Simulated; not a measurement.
Computed results, one entry a study.

**Twisted Ti2CO2 MXene bilayer, 21.79° (70 atoms): support functions against a reference**

The cell holds 70 atoms: 14 C, 28 Ti and 28 O. Its edges and angles: a = 8.017 Å, b = 8.017 Å, c = 25.740 Å, α = 90.0°, β = 90.0°, γ = 120.0°. It derives from Ti2CO2 (Ti2CO2 MXene). Ti2CO2 MXene (a = 3.03 A) under Ti2CO2 MXene (a = 3.03 A), bilayer, commensurate cell of 7 unit cells a layer, twist 21.79 deg; facing atoms 2.86 A apart; 14 A of vacuum; flat layers, displaced by a Gaussian of 0.01 A. Regions: layer 1, 35 atoms (7 C, 14 Ti and 14 O); layer 2, 35 atoms (7 C, 14 Ti and 14 O). Vacuum lies along c.

- method: Kohn-Sham DFT, PBE+D4, PAW (set soft_2), plane waves (and 2 further levels or steps)
- program: unnamed code
- settings of one run: cutoff 420 eV, 2×2×1 k-mesh, Gaussian occupations, smearing width 0.05 eV
- cost: 5 runs, 7.7 min in all on 8 threads of Arm Neoverse V2, shared host (the runs of this entry)
- notes: This run has no spin polarisation, although Ti can carry a moment. The program’s warnings: xc potential rough in thin density. At 70 atoms the fastest of the runs at a preset level, support functions low, takes roughly 2.9 times the time of plane waves (whose run also made extra analyses, so the like-for-like ratio is larger), in 19 SCF cycles against 13. The potential stands 5.65 eV above the Fermi level over the upper face and 5.63 eV under the lower one, a reading of the work function, with no dipole correction. The Fermi level falls in a spacing of 0.25 eV between levels, so it is uncertain by that much. The geometry was built by rule, was displaced at random and isn’t relaxed at this level: its force components are 0.19 eV/Å r.m.s. Beside vacuum, support functions can miss their usual error bounds without a warning. The main run has no spin polarisation, so moments on Ti can’t form in it, and no Hubbard term.
- free energy per atom: -1278.2637 eV/atom
- r.m.s. force component: 0.1873 eV/Å
- spacing of highest filled and lowest empty level: 0.2499 eV
- potential in mid-vacuum, over the Fermi level: 5.638 eV
- wall time of the 4 DFT runs: 7.7 min

Against plane waves at 420 eV, the forces differ by 0.91 meV/Å (0.48 %) with support functions medium. Scf.lower_state_search = "light" had no effect here: forces stay within 0.002 meV/Å and the energy within 0.002 meV/atom.

[Hosts, paths, dates, database ids (printed as entryN), source tags and the programs' standing remarks are cut or masked in the printed files.]
